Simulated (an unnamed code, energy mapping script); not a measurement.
# MnSb in the NiAs structure: exchange couplings from total energies, part 3 of 3

Aim: the exchange couplings of MnSb in the NiAs structure from the energies of a few collinear orders, and the ordering temperature that they give.

LDA with U = 5.2 eV on Mn d, ortho-atomic projectors; plane waves, U on orthogonalised atomic orbitals unless named otherwise, collinear spin, no spin–orbit coupling.

So far. Step 8 (Run 5 (parallel; cell C, 8 atoms)): The run ends ferromagnetic. For each magnetic atom its energy differs from the parallel run of the first cell by -1.01 meV, an error that one common reference would have brought in. Step 9 (Run 6 (compensated +−−+; cell C, 8 atoms)): The run ends antiferromagnetic, 92.61 meV a magnetic atom above the parallel order of its cell (energies taken at zero occupation width, not the printed F).

## 10. Order 7: compensated +−+−, cell C of 8 atoms

This order reverses 0 of the 2 neighbours at 3.12 Å, 4 of the 6 neighbours at 4.28 Å and 8 of the 12 neighbours at 5.30 Å, counted for an average magnetic atom.

Input file input.yaml:

```yaml
crystal:
  lattice:
    - [-4.281413747, 0.0, 0.0]
    - [0.0, 0.0, -6.239429216]
    - [1.0e-09, -7.415626138, 0.0]
  atoms:
    - { symbol: Mn, position: [0.5, 0.0, 0.5], spin: 3.5 }
    - { symbol: Mn, position: [0.0, 0.0, 0.0], spin: -3.5 }
    - { symbol: Mn, position: [0.5, 0.5, 0.5], spin: 3.5 }
    - { symbol: Mn, position: [0.0, 0.5, 0.0], spin: -3.5 }
    - { symbol: Sb, position: [0.500000001, 0.75, 0.166666666] }
    - { symbol: Sb, position: [0.0, 0.75, 0.666666666] }
    - { symbol: Sb, position: [0.0, 0.25, 0.333333334] }
    - { symbol: Sb, position: [0.499999999, 0.25, 0.833333334] }
magnetization:
  spin_polarized: true
kpoints:
  mp_grid: { grid: [9, 6, 5] }
hamiltonian:
  xc: lda
  hubbard:
    sites:
      - { species: Mn, l: d, u_eff: 5.2 }
      - { site: 0, l: d, u_eff: 5.2, starting_ns: [{ spin: up, occupation_matrix: mn1_major }, { spin: down, occupation_matrix: mn1_minor }] }
      - { site: 1, l: d, u_eff: 5.2, starting_ns: [{ spin: up, occupation_matrix: mn1_minor }, { spin: down, occupation_matrix: mn1_major }] }
      - { site: 2, l: d, u_eff: 5.2, starting_ns: [{ spin: up, occupation_matrix: mn2_major }, { spin: down, occupation_matrix: mn2_minor }] }
      - { site: 3, l: d, u_eff: 5.2, starting_ns: [{ spin: up, occupation_matrix: mn2_minor }, { spin: down, occupation_matrix: mn2_major }] }
    projectors: ortho-atomic
    occupation_matrices:
      mn1_major:
        matrix:
          - [0.994, 0.0, 0.0, 0.0, 0.0]
          - [0.0, 0.985, 0.0, 0.0, -0.009]
          - [0.0, 0.0, 0.985, -0.009, 0.0]
          - [0.0, 0.0, -0.009, 0.989, 0.0]
          - [0.0, -0.009, 0.0, 0.0, 0.989]
      mn1_minor:
        matrix:
          - [0.041, 0.0, 0.0, 0.0, 0.0]
          - [0.0, 0.114, 0.0, 0.0, 0.066]
          - [0.0, 0.0, 0.114, 0.066, 0.0]
          - [0.0, 0.0, 0.066, 0.073, 0.0]
          - [0.0, 0.066, 0.0, 0.0, 0.073]
      mn2_major:
        matrix:
          - [0.994, 0.0, 0.0, 0.0, 0.0]
          - [0.0, 0.985, 0.0, 0.0, 0.009]
          - [0.0, 0.0, 0.985, 0.009, 0.0]
          - [0.0, 0.0, 0.009, 0.989, 0.0]
          - [0.0, 0.009, 0.0, 0.0, 0.989]
      mn2_minor:
        matrix:
          - [0.041, 0.0, 0.0, 0.0, 0.0]
          - [0.0, 0.114, 0.0, 0.0, -0.066]
          - [0.0, 0.0, 0.114, -0.066, 0.0]
          - [0.0, 0.0, -0.066, 0.073, 0.0]
          - [0.0, -0.066, 0.0, 0.0, 0.073]
scf:
  occupations: { method: fermi_dirac, width: 0.12 }
output:
  eigenvalues: true
```

Run with:

```
> dft run input.yaml --threads 4 --pin off --max-ram 8192MiB --backend cpu --events-out ev --progress --plain --runs-dir out
```

Numbers of over 12 decimals in the logs are rounded to 6 here.

The program printed:

```text
[...]
Crystal: 8 atoms, lattice volume = 198.098 Å³
Basis set: ecut = 420 eV, 3891 PW (Γ)
Bands: 82, of which v1, the nominal top of the filled ones, is band 60 counted from 1 (59 counted from 0)
Symmetry: 8 space group operations
[...]
k-points: 60 of 270
[...]
Starting moments: Σ|m| = 14 μB on 4 of 8 sites
[...]
k-point 1 ↑: bands = [... 56 lower, 9.0109, 9.1281, 9.7461, 9.8802, 11.0371, 11.1431, 11.3310, 11.9355, ... 18 higher]
  k-point 2 ↑: bands = [... 56 lower, 8.9562, 9.1590, 9.4644, 9.7686, 11.0773, 11.1299, 11.5349, 11.9852, ... 18 higher]
  k-point 59 ↓: bands = [... 56 lower, 8.6988, 8.6988, 9.4878, 9.4878, 9.9449, 9.9449, 12.0124, 12.0124, ... 18 higher]
Occupation matrices written to <dir>
[key lines of the parts left out:]
SCF converged after 14 iterations
Magnetization: 0.0000 μB (60.0000 up, 60.0000 down)
Free energy (F): -40697.498050 eV
Fermi energy:    9.929015 eV
```

Run time: 27 s. Hardware: 4 threads of Arm Neoverse V1, shared host; peak memory 1.7 GiB.

The run ends antiferromagnetic, 151.05 meV a magnetic atom above the parallel order of its cell (energies taken at zero occupation width, not the printed F).

## 11. Order 8: uncompensated +++−, cell C of 8 atoms

This order reverses 1 of the 2 neighbours at 3.12 Å, 2 of the 6 neighbours at 4.28 Å and 6 of the 12 neighbours at 5.30 Å, counted for an average magnetic atom.

input.yaml, as its differences from that of step 10:

```diff
@@ -7,3 +7,3 @@
     - { symbol: Mn, position: [0.5, 0.0, 0.5], spin: 3.5 }
-    - { symbol: Mn, position: [0.0, 0.0, 0.0], spin: -3.5 }
+    - { symbol: Mn, position: [0.0, 0.0, 0.0], spin: 3.5 }
     - { symbol: Mn, position: [0.5, 0.5, 0.5], spin: 3.5 }
@@ -24,3 +24,3 @@
       - { site: 0, l: d, u_eff: 5.2, starting_ns: [{ spin: up, occupation_matrix: mn1_major }, { spin: down, occupation_matrix: mn1_minor }] }
-      - { site: 1, l: d, u_eff: 5.2, starting_ns: [{ spin: up, occupation_matrix: mn1_minor }, { spin: down, occupation_matrix: mn1_major }] }
+      - { site: 1, l: d, u_eff: 5.2, starting_ns: [{ spin: up, occupation_matrix: mn1_major }, { spin: down, occupation_matrix: mn1_minor }] }
       - { site: 2, l: d, u_eff: 5.2, starting_ns: [{ spin: up, occupation_matrix: mn2_major }, { spin: down, occupation_matrix: mn2_minor }] }
```

The program printed:

```text
[...]
Crystal: 8 atoms, lattice volume = 198.098 Å³
Basis set: ecut = 420 eV, 3891 PW (Γ)
Bands: 82, of which v1, the nominal top of the filled ones, is band 60 counted from 1 (59 counted from 0)
Symmetry: 4 space group operations
[...]
k-points: 80 of 270
[...]
Starting moments: Σ|m| = 14 μB on 4 of 8 sites
[...]
k-point 0 ↑: bands = [... 56 lower, 6.2139, 6.7795, 7.3241, 7.9960, 8.7889, 9.8787, 10.2344, 10.2361, ... 18 higher]
  k-point 1 ↑: bands = [... 56 lower, 6.1483, 6.9502, 7.2851, 8.1189, 9.0699, 9.3132, 9.5911, 10.1799, ... 18 higher]
  k-point 2 ↑: bands = [... 56 lower, 6.4970, 6.5857, 7.6323, 8.1133, 8.4468, 9.0576, 9.1903, 10.1888, ... 18 higher]
  k-point 79 ↓: bands = [... 56 lower, 9.7808, 11.7421, 11.8667, 12.0050, 12.1767, 12.2898, 12.3160, 12.3407, ... 18 higher]
Occupation matrices written to <dir>
[key lines of the parts left out:]
SCF converged after 15 iterations
Magnetization: 8.3086 μB (64.1543 up, 55.8457 down)
Free energy (F): -40697.691642 eV
Fermi energy:    9.853684 eV
```

Elapsed: 76 s, on 4 threads; peak memory 2.2 GiB.

The run ends ferrimagnetic, 101.44 meV a magnetic atom above the parallel order of its cell (energies taken at zero occupation width, not the printed F).

## 12. From energies to couplings

Each energy difference is a sum of couplings weighted by the pairs that the order reverses. A few near shells are fitted to the differences by least squares. Energies are those extrapolated to zero occupation width, not the free energies F.

Energies from the parallel order of the same cell:

| order | atoms | energy (meV a magnetic atom) | moments (μB) | moments kept as typed | opposed neighbours at 3.12, 4.28, 5.30 Å |
| --- | --- | --- | --- | --- | --- |
| parallel in cell A | 4 | 0.00 | 4.42 | yes | 0, 0, 0 |
| compensated +− in cell A | 4 | 148.40 | 4.48 | yes | 2, 0, 12 |
| parallel in cell B | 8 | 0.00 | 4.42 | yes | 0, 0, 0 |
| compensated +−+− in cell B | 8 | 116.90 | 4.44 | yes | 1, 4, 6 |
| parallel in cell C | 8 | 0.00 | 4.42 | yes | 0, 0, 0 |
| compensated +−−+ in cell C | 8 | 92.61 | 4.45 | yes | 2, 4, 4 |
| compensated +−+− in cell C | 8 | 151.05 | 4.46 | yes | 0, 4, 8 |
| uncompensated +++− in cell C | 8 | 101.44 | 4.42 to 4.50 | yes | 1, 2, 6 |

Couplings from the energies, with E = −Σ J e·e over ordered pairs:

| pair | distance (Å) | neighbours | J (meV) |
| --- | --- | --- | --- |
| Mn–Mn | 3.12 | 2 | -1.64 |
| Mn–Mn | 4.28 | 6 | 6.00 |
| Mn–Mn | 5.30 | 12 | 6.49 |
| Mn–Mn | 6.24 | 2 | -1.41 |

These orders cannot tell some unfitted shells from fitted ones: the value at 4.28 Å holds J(4.28) + J(7.42) + 2 J(7.57), the value at 5.30 Å holds J(5.30) + J(8.05) and the value at 6.24 Å holds J(6.24) − 2 J(7.57); other unfitted shells add to the values wholly or in part. No temperature is drawn.

## 13. What came out

```yaml
lowest_order_tried: parallel
largest_fitted_value_a_combination_of_shells_mn_mn_at_5p30_a: 6.49 meV
```

In words: Of the orders tried, MnSb in the NiAs structure prefers parallel moments under LDA+U (5.2 eV). The largest fitted value is 6.5 meV, at 5.30 Å. It is a combination of shells that these orders cannot split, so neither its size nor its sign can be laid on that pair alone. The 5 differences hold only 4 independent equations for a pair model, so the fit of 4 couplings has none to spare and its small miss tests the pair form alone. In the fitted orders moments change by up to 1.9 % against the parallel run of the same cell, so their size stays put. Every order is gapless on its mesh at this level. In a metal exchange reaches farther, and a short model of fixed moments is less apt. With a near shell that the orders cannot separate, no temperature is given. The cell was built from a prototype and relaxed; a distortion that needs a larger cell, or another structure that the compound may prefer, is not captured.

[Logs and program files are shortened in this print: banners, set-up blocks, solver, clock and traceback lines can be left out without a mark of their own.]

[Logs are printed without paths, hosts, clocks, repeated set-up lines and the standing remarks that a program may print on its own settings, such as how far it seeks lower states.]

[Hosts, paths, dates, database ids (printed as entryN), source tags and the programs' standing remarks are cut or masked in the printed files.]

[Where a cell is said to come from a database of computed structures, the database is the Materials Project.]
